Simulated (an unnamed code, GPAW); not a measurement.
## How ScBr (model structure) absorbs and reflects light

Aim: the dielectric function of ScBr (model structure), and the optical constants that follow from it. The structure is a model built here, which may or may not match a known phase. It was built so: All I replaced by Br and La replaced by Sc in the P6_3/mmc structure of LaI. The cell is first relaxed with the unnamed code.

Program: GPAW 26.7.0. Level of theory: DFT, RPBE, plane-wave PAW (GPAW data sets), scalar-relativistic, RPA, optical limit. Results are calculated unless marked as measured.

## Step 1: The starting structure

It takes space group P6_3/mmc (No. 194, hexagonal). The conventional cell has a = 3.357 Å, b = 3.357 Å, c = 8.297 Å, α = 90.00°, β = 90.00°, γ = 120.00°. Nearest to Br lie 6 Sc at 2.84 Å. Nearest to Sc lie 6 Br at 2.84 Å. All I replaced by Br and La replaced by Sc in the P6_3/mmc structure of LaI. Farther neighbours and most contacts between anions are not listed.

## Step 2: Relaxation

The structure was built or cut out here, so it is relaxed before any spectrum is computed.

This step: DFT, RPBE, plane-wave PAW, default files, scalar-relativistic, relaxation (unnamed code).

Contents of input.yaml:

```yaml
crystal:
  lattice:
    - [3.3568541015, 0.0, 0.0]
    - [-1.6784270508, 2.9071209287, 0.0]
    - [0.0, 0.0, 8.29730405]
  atoms:
    - { symbol: Br, position: [0.6666666667, 0.3333333333, 0.75] }
    - { symbol: Br, position: [0.3333333333, 0.6666666667, 0.25] }
    - { symbol: Sc, position: [0.0, 0.0, 0.5] }
    - { symbol: Sc, position: [0.0, 0.0, 0.0] }
kpoints:
  mp_grid: { grid: [8, 8, 3] }
scf:
  occupations: { method: fermi_dirac, width: 0.05 }
hamiltonian:
  xc: rpbe
output:
  forces: true
  stress: true
  write_density: true
  write_potential: true
  elf: true
  volumetric_format: npy
relax:
  f_tol: 0.02
  max_steps: 50
  cell: {}
```

The run is started by

```bash
$ dft run input.yaml --threads 1 --pin off --max-ram 4096MiB --backend cpu --events-out ev --progress --plain --runs-dir out
```

Numbers of over 12 decimals in the logs are rounded to 6 here.

Log:

```text
Engine: dft, aarch64-unknown-linux-gnu
Pseudopotentials: kind: paw
Pseudopotential: Br, paw, valence charge 7, recommended cutoff 420 eV (normal), Br.paw
Pseudopotential: Sc, paw, valence charge 11, recommended cutoff 420 eV (normal), Sc.paw
Functional definition: RPBE
  parameter kappa = 0.804
  parameter beta = 0.066725
  exchange = rpbe_x(kappa = kappa, mu = beta*pi^2/3)
  correlation = pbe_c(beta = beta)
Crystal: 4 atoms, lattice volume = 80.972 Å³
Basis set: ecut = 420 eV, 1587 PW (Γ), exchange–correlation on 48×48×120 points (8 copies of the dense FFT grid, shifted against one another)
Bands: 22, of which v1, the nominal top of the filled ones, is band 18 counted from 1 (17 counted from 0)
Symmetry: 24 space group operations
Space group: P63/mmc (ITA 194), of the structure as read, at distance tolerance 4.3e-5 Å
k-points: 20 of 192
Non-local potential: Br, projectors of the file, l = 0: 2, l = 1: 2, l = 2: 2
Non-local potential: Sc, projectors of the file, l = 0: 3, l = 1: 2, l = 2: 3, l = 3: 1
PAW form: soft (Blöchl's): semilocal exchange-correlation on the pseudo side does not see the compensation charge
PAW frozen core: Br, regenerated for the run's functional, and the local potential with it (the file was generated under x = pbe(κ = 0.804, μ = 0.219515), c = pbe(β = 0.066725))
PAW frozen core: Sc, regenerated for the run's functional, and the local potential with it (the file was generated under x = pbe(κ = 0.804, μ = 0.219515), c = pbe(β = 0.066725))
PAW one-centre angular grid: Br, 110 points (default); XC on 64 Gauss nodes
PAW one-centre angular grid: Sc, 590 points (default); XC on 64 Gauss nodes
Initial density: superposition of atomic densities (neutral atoms: chi_scale 0, normalization atom), corrected by the library's trained network
Initial wavefunctions: pseudopotential atomic-orbital guess
Functional: x = rpbe, c = pbe(β = 0.066725)
SCF iter   1: F=—  HF=-9862.201282 eV  |F-HF|=—  |Δ(HF+E_count)|=         —  Δρ=5.46e-3  dr2=2.42e-2  ethr=1.77e-3  ⟨swp⟩=6.1  Hψ=2193  notcnv=0
preconditioner: auto → Kerker (q_TF=auto, 2.384 Å⁻¹)  [metal: Δε(μ)=0.054 eV  Ē_g=8.410 eV  σ=0.050 eV  W_gap=0.25  n_scr=24 (ndim 8)  ℏωp=18.3 eV  f_vac=0.000  D(μ)=1.99/eV (n_scr^D=4)]
SCF iter   2: F=—  HF=-9862.199665 eV  |F-HF|=—  |Δ(HF+E_count)|=   1.62e-3  Δρ=3.25e-3  dr2=1.06e-2  ethr=6.73e-5  ⟨swp⟩=1.8  Hψ=648  notcnv=0
SCF iter   3: F=—  HF=-9862.199224 eV  |F-HF|=—  |Δ(HF+E_count)|=   4.41e-4  Δρ=6.51e-4  dr2=6.15e-4  ethr=2.94e-5  ⟨swp⟩=3.0  Hψ=809  notcnv=0
SCF iter   4: F=—  HF=-9862.199242 eV  |F-HF|=—  |Δ(HF+E_count)|=   1.79e-5  Δρ=2.03e-4  dr2=5.19e-5  ethr=1.71e-6  ⟨swp⟩=2.2  Hψ=648  notcnv=0
SCF iter   5: F=—  HF=-9862.199214 eV  |F-HF|=—  |Δ(HF+E_count)|=   2.80e-5  Δρ=6.05e-5  dr2=3.64e-6  ethr=1.44e-7  ⟨swp⟩=3.0  Hψ=833  notcnv=0
SCF iter   6: F=—  HF=-9862.199214 eV  |F-HF|=—  |Δ(HF+E_count)|=   3.17e-7  Δρ=1.31e-5  dr2=1.34e-7  ethr=1.01e-8  ⟨swp⟩=2.0  Hψ=761  notcnv=0
SCF iter   7: F=-9862.199214 eV  HF=-9862.199214 eV  |F-HF|=2.46e-9  |Δ(HF+E_count)|=   1.23e-7  Δρ=2.41e-6  dr2=6.13e-9  ethr=2.78e-10  ⟨swp⟩=8.8  Hψ=2837  notcnv=0
SCF 1 converged in 7 iterations: F = -9862.199214 eV  dr2 = 6.13e-9
  greatest PAW one-centre occupation: 0.998 electrons in one spin orbital (limit 2), on the Sc atom at site 2 (counted from 0), in its partial waves of l = 0
relax step   1: F+E_penalty+E_count = -9862.19921399 eV  Δ(F+E_penalty+E_count) = +0.000e0 eV  max|allowed force component| = 2.544e-17 eV/Å  Δτ_max = 0.0000 Å  P = +6.402 GPa  Ω = 80.972 Å³  (7 SCF iters, dr2 threshold 1.00e-7 eV, accepted)
Crystal: 4 atoms, lattice volume = 90.595 Å³
Basis set: ecut = 420 eV, 1763 PW (Γ), exchange–correlation on 48×48×120 points (8 copies of the dense FFT grid, shifted against one another)
Initial density: handed on by an earlier stage of this run
Initial wavefunctions: those handed on with the density
iter 1 solved again at ethr=4.42e-4 eV; its pass at ethr=3.10e-3 eV (dr2=1.59e-1 eV) is discarded
SCF iter   1: F=—  HF=-9862.402911 eV  |F-HF|=—  |Δ(HF+E_count)|=         —  Δρ=7.58e-3  dr2=1.62e-1  ethr=4.42e-4  ⟨swp⟩=1.1  Hψ=2808  notcnv=0
preconditioner: auto → Kerker (q_TF=auto, 2.339 Å⁻¹)  [metal: Δε(μ)=0.072 eV  Ē_g=5.906 eV  σ=0.050 eV  W_gap=0.33  n_scr=24 (ndim 8)  ℏωp=15.6 eV  f_vac=0.000  D(μ)=1.98/eV (n_scr^D=4)]
SCF iter   2: F=—  HF=-9862.370589 eV  |F-HF|=—  |Δ(HF+E_count)|=   3.23e-2  Δρ=4.31e-3  dr2=6.14e-2  ethr=4.42e-4  ⟨swp⟩=2.1  Hψ=559  notcnv=0
SCF iter   3: F=—  HF=-9862.351091 eV  |F-HF|=—  |Δ(HF+E_count)|=   1.95e-2  Δρ=1.43e-3  dr2=5.62e-3  ethr=1.71e-4  ⟨swp⟩=2.0  Hψ=680  notcnv=0
SCF iter   4: F=—  HF=-9862.349880 eV  |F-HF|=—  |Δ(HF+E_count)|=   1.21e-3  Δρ=4.57e-4  dr2=3.29e-4  ethr=1.56e-5  ⟨swp⟩=2.4  Hψ=781  notcnv=0
SCF iter   5: F=—  HF=-9862.349919 eV  |F-HF|=—  |Δ(HF+E_count)|=   3.93e-5  Δρ=1.03e-4  dr2=7.41e-6  ethr=9.14e-7  ⟨swp⟩=2.0  Hψ=636  notcnv=0
SCF iter   6: F=—  HF=-9862.349930 eV  |F-HF|=—  |Δ(HF+E_count)|=   1.07e-5  Δρ=2.38e-5  dr2=4.10e-7  ethr=2.06e-8  ⟨swp⟩=2.6  Hψ=786  notcnv=0
SCF iter   7: F=-9862.349930 eV  HF=-9862.349930 eV  |F-HF|=9.30e-9  |Δ(HF+E_count)|=   6.40e-7  Δρ=3.62e-6  dr2=9.60e-9  ethr=1.11e-9  ⟨swp⟩=9.4  Hψ=3043  notcnv=0
SCF 2 converged in 7 iterations: F = -9862.349930 eV  dr2 = 9.60e-9
  greatest PAW one-centre occupation: 0.998 electrons in one spin orbital (limit 2), on the Sc atom at site 3 (counted from 0), in its partial waves of l = 0
relax step   2: F+E_penalty+E_count = -9862.34993022 eV  Δ(F+E_penalty+E_count) = -1.507e-1 eV  max|allowed force component| = 4.857e-17 eV/Å  Δτ_max = 0.0000 Å  P = -0.436 GPa  Ω = 90.595 Å³  energy of the carried Pulay correction = -1.517e-3 eV  (7 SCF iters, dr2 threshold 4.00e-7 eV, accepted)
Crystal: 4 atoms, lattice volume = 90.102 Å³
Basis set: ecut = 420 eV, 1775 PW (Γ), exchange–correlation on 48×48×120 points (8 copies of the dense FFT grid, shifted against one another)
iter 1 solved again at ethr=1.07e-5 eV; its pass at ethr=3.10e-3 eV (dr2=3.85e-3 eV) is discarded
SCF iter   1: F=—  HF=-9862.366685 eV  |F-HF|=—  |Δ(HF+E_count)|=         —  Δρ=1.72e-3  dr2=3.65e-3  ethr=1.07e-5  ⟨swp⟩=2.1  Hψ=2848  notcnv=0
preconditioner: auto → Kerker (q_TF=auto, 2.341 Å⁻¹)  [metal: Δε(μ)=0.034 eV  Ē_g=5.633 eV  σ=0.050 eV  W_gap=0.16  n_scr=24 (ndim 8)  ℏωp=15.6 eV  f_vac=0.000  D(μ)=1.93/eV (n_scr^D=4)]
SCF iter   2: F=—  HF=-9862.366025 eV  |F-HF|=—  |Δ(HF+E_count)|=   6.61e-4  Δρ=8.64e-4  dr2=9.29e-4  ethr=1.01e-5  ⟨swp⟩=2.0  Hψ=481  notcnv=0
SCF iter   3: F=—  HF=-9862.365855 eV  |F-HF|=—  |Δ(HF+E_count)|=   1.70e-4  Δρ=2.38e-4  dr2=8.87e-5  ethr=2.58e-6  ⟨swp⟩=2.4  Hψ=578  notcnv=0
SCF iter   4: F=—  HF=-9862.365789 eV  |F-HF|=—  |Δ(HF+E_count)|=   6.66e-5  Δρ=5.90e-5  dr2=7.63e-6  ethr=2.46e-7  ⟨swp⟩=2.6  Hψ=614  notcnv=0
SCF iter   5: F=—  HF=-9862.365788 eV  |F-HF|=—  |Δ(HF+E_count)|=   1.14e-6  Δρ=1.93e-5  dr2=4.37e-7  ethr=2.12e-8  ⟨swp⟩=2.0  Hψ=604  notcnv=0
SCF iter   6: F=-9862.365788 eV  HF=-9862.365788 eV  |F-HF|=1.04e-8  |Δ(HF+E_count)|=   5.69e-8  Δρ=5.17e-6  dr2=3.05e-8  ethr=1.11e-9  ⟨swp⟩=9.1  Hψ=2926  notcnv=0
SCF 3 converged in 6 iterations: F = -9862.365788 eV  dr2 = 3.05e-8
relax step   3: F+E_penalty+E_count = -9862.36578764 eV  Δ(F+E_penalty+E_count) = -1.586e-2 eV  max|allowed force component| = 2.082e-17 eV/Å  Δτ_max = 0.0000 Å  P = +0.051 GPa  Ω = 90.102 Å³  energy of the carried Pulay correction = -1.439e-3 eV  (6 SCF iters, dr2 threshold 4.00e-7 eV, accepted)
[...]
relax step   4: F+E_penalty+E_count = -9862.36825791 eV  Δ(F+E_penalty+E_count) = -2.470e-3 eV  max|allowed force component| = 1.619e-17 eV/Å  Δτ_max = 0.0000 Å  P = +0.092 GPa  Ω = 90.332 Å³  energy of the carried Pulay correction = -1.467e-3 eV  (6 SCF iters, dr2 threshold 4.00e-7 eV, accepted)
[...]
relax step   5: F+E_penalty+E_count = -9862.36830117 eV  Δ(F+E_penalty+E_count) = -4.325e-5 eV  max|allowed force component| = 1.850e-17 eV/Å  Δτ_max = 0.0000 Å  P = +0.015 GPa  Ω = 90.466 Å³  energy of the carried Pulay correction = -1.487e-3 eV  (6 SCF iters, dr2 threshold 3.98e-8 eV, accepted)
Initial wavefunctions: pseudopotential atomic-orbital guess (no wavefunctions were taken with the density)
iter 1 solved again at ethr=1.01e-7 eV; its pass at ethr=3.10e-3 eV (dr2=3.63e-5 eV) is discarded
SCF iter   1: F=—  HF=-9862.369606 eV  |F-HF|=—  |Δ(HF+E_count)|=         —  Δρ=1.40e-4  dr2=2.41e-6  ethr=1.01e-7  ⟨swp⟩=4.0  Hψ=3536  notcnv=0
preconditioner: auto → Kerker (q_TF=auto, 2.340 Å⁻¹)  [metal: Δε(μ)=0.080 eV  Ē_g=5.566 eV  σ=0.050 eV  W_gap=0.34  n_scr=24 (ndim 8)  ℏωp=15.6 eV  f_vac=0.000  D(μ)=1.68/eV (n_scr^D=4)]
SCF iter   2: F=—  HF=-9862.369550 eV  |F-HF|=—  |Δ(HF+E_count)|=   5.65e-5  Δρ=7.37e-5  dr2=6.88e-7  ethr=6.69e-9  ⟨swp⟩=2.7  Hψ=840  notcnv=0
SCF iter   3: F=—  HF=-9862.369551 eV  |F-HF|=—  |Δ(HF+E_count)|=   1.78e-6  Δρ=6.68e-6  dr2=6.99e-9  ethr=1.91e-9  ⟨swp⟩=2.0  Hψ=761  notcnv=0
SCF iter   4: F=—  HF=-9862.369552 eV  |F-HF|=—  |Δ(HF+E_count)|=   1.27e-8  Δρ=9.50e-7  dr2=8.27e-10  ethr=1.94e-11  ⟨swp⟩=2.0  Hψ=762  notcnv=0
SCF iter   5: F=—  HF=-9862.369552 eV  |F-HF|=—  |Δ(HF+E_count)|=  3.55e-10  Δρ=2.18e-7  dr2=1.03e-10  ethr=2.30e-12  ⟨swp⟩=2.4  Hψ=716  notcnv=0
SCF iter   6: F=-9862.369552 eV  HF=-9862.369552 eV  |F-HF|=5.46e-12  |Δ(HF+E_count)|=  9.09e-12  Δρ=5.99e-8  dr2=9.44e-12  ethr=1.00e-12  ⟨swp⟩=6.5  Hψ=2046  notcnv=0
SCF 6 converged in 6 iterations: F = -9862.369552 eV  dr2 = 9.44e-12
relax step   6: F+E_penalty+E_count = -9862.36955151 eV  Δ(F+E_penalty+E_count) = -1.250e-3 eV  max|allowed force component| = 2.313e-17 eV/Å  Δτ_max = 0.0000 Å  P = +0.006 GPa  Ω = 90.466 Å³  stress off target by 7.36e-3 GPa  SCF on the basis re-selected at this cell (its energy is not comparable with the rows above)  (6 SCF iters)
basis re-selected at this cell: Δ(F+E_penalty+E_count) = -1.250e-3 eV, ΔP = -0.009 GPa vs the last step (what re-selecting the basis moved, of the pressure what is left beyond the Pulay correction that the steps carried, after the strain that the cell walked since its last selection, with what the two solves' SCF thresholds leave and, on support functions, any second-order correction that the steps lacked; it is no m [...]
SCF converged after 6 iterations
Free energy (F): -9862.369552 eV
Harris-Foulkes:  -9862.369552 eV  (|F-HF|=5.46e-12)
Internal energy: -9862.354679 eV  (E = F + TS)
E sigma→0 (E₀):  -9862.362115 eV
Entropy (-TS):   -0.014873 eV (-3.718 meV/atom)
Fermi energy:    10.518819 eV
--- Per-component energies (eV) ---
  E_band       = -318.224484
  E_kinetic    = 791.765231
  E_local      = -2040.816278  (includes V_loc(G=0)·N_el)
  E_nonlocal   = 306.264577
  E_hartree    = 673.529773
  E_xc         = -740.275679
  E_vxc        = -466.490565  (∫ρ·V_xc dr)
  E_paw        = -6424.975782  (= ΣΔE_a)
  E_vpaw       = -256.006951  (= ΣTr[D̂ρ^β])
  E_aug_tail   = 0.000019  (compensation charges beyond the density's cutoff)
  E_ewald      = -2427.623357
  E_core_change = -0.223182  (= ΣΔE_core)
  E_smearing   = -0.014873  (= −TS)
  E_closure    = 0.000000  (closes the sum)
  Σ components = -9862.369552   (vs F -9862.369552, Δ=0.00e0)
--- Forces (eV/Å), atoms counted from 1 ---
  atom   1  Br     0.00000000    -0.00000000    -0.00000000
  atom   2  Br    -0.00000000     0.00000000     0.00000000
  atom   3  Sc     0.00000000     0.00000000     0.00000000
  atom   4  Sc     0.00000000    -0.00000000    -0.00000000
  max |Σ_I F_I| component: 1.05e-30 eV/Å
--- Stress (GPa, compression-positive) ---
        0.005807      -0.000000      -0.000000
       -0.000000       0.005807       0.000000
       -0.000000       0.000000       0.007359
  P = ⅓ Tr σ = 0.0063 GPa (0.063 kbar)
--- Band table (eV; the first three rows and the last of 20) ---
  k-point 0: bands = [... 14 lower, 6.8610, 6.8610, 7.8881, 10.2622, 11.1325, 11.1325, 11.3260, 11.4605]
  k-point 1: bands = [... 14 lower, 6.7631, 6.7631, 8.6440, 9.7913, 11.3004, 11.3004, 11.4622, 11.4622]
  k-point 2: bands = [... 14 lower, 6.3822, 6.6745, 8.2137, 10.4221, 10.9589, 11.2212, 11.3282, 11.6658]
  k-point 19: bands = [... 14 lower, 4.3892, 4.4200, 9.9452, 10.0853, 11.1090, 11.2538, 11.7063, 11.7937]
--- Relaxed structure (5 steps of the walk, 5 accepted, 1 SCFs on fresh bases) ---
  F+E_penalty+E_count = -9862.36955151 eV   max|allowed force component| = 2.313e-17 eV/Å   (the final SCF, on the basis selected at the relaxed cell)
  cell:  # Å, volume = 90.4661 Å³
    - [3.480438, 2.993026044698566e-11, 0]
    - [-1.740219, 3.014147, 4.095690065471352e-18]
    - [0, 1.1689636104392488e-17, 8.623582]
  atoms:
    - { symbol: Br, position: [0.666667, 0.333333, 0.75] }
    - { symbol: Br, position: [0.333333, 0.666667, 0.25] }
    - { symbol: Sc, position: [0, 0, 0.5] }
    - { symbol: Sc, position: [0, 0, 0] }
```

Wall time 14 s (1 thread of Arm Neoverse V1, shared host); peak memory 0.37 GiB.

Relaxation path:

```
step  energy less that of the first step (eV)  largest force component (eV/Å)  pressure (GPa)  volume (Å³)
   1                                   0.0000                          0.0000            6.40        80.97
   2                                  -0.1507                          0.0000           -0.44        90.59
   3                                  -0.1666                          0.0000            0.05        90.10
   4                                  -0.1690                          0.0000            0.09        90.33
   5                                  -0.1691                          0.0000            0.02        90.47
  6*                                  -0.1703                          0.0000            0.01        90.47
```

Relaxation steps marked * repeat the geometry before them on a plane-wave basis chosen anew for their cell, so energy and pressure can jump there.

Forces are held to the 24 operations that the run works with; a distortion that breaks them can't arise in this run.

```
conventional cell, symmetrised  before  after   change
                         a (Å)   3.357  3.480   +3.7 %
                         b (Å)   3.357  3.480   +3.7 %
                         c (Å)   8.297  8.624   +3.9 %
              volume (Å³/atom)   20.24  22.62  +11.7 %
```

The relaxed structure:

```cif
data_structure
_symmetry_space_group_name_H-M 'P 1'
_symmetry_Int_Tables_number 1
_cell_length_a 3.4804
_cell_length_b 3.4804
_cell_length_c 8.6236
_cell_angle_alpha 90.000
_cell_angle_beta 90.000
_cell_angle_gamma 120.000
_cell_volume 90.47
loop_
_atom_site_label
_atom_site_type_symbol
_atom_site_fract_x
_atom_site_fract_y
_atom_site_fract_z
_atom_site_occupancy
Br1 Br 0.66667 0.33333 0.75000 1
Br2 Br 0.33333 0.66667 0.25000 1
Sc3 Sc 0.00000 0.00000 0.50000 1
Sc4 Sc 0.00000 0.00000 0.00000 1
```

The relaxation ends with a pressure of 0.01 GPa.

(Part 1 of 3 ends here.)

[Machine, clock and banner lines and Python warnings are left out of the logs.]

[Logs are printed without paths, hosts, clocks, repeated set-up lines and the standing remarks that a program may print on its own settings, such as how far it seeks lower states.]

[Hosts, paths, dates, database ids (printed as entryN), source tags and the programs' standing remarks are cut or masked in the printed files.]
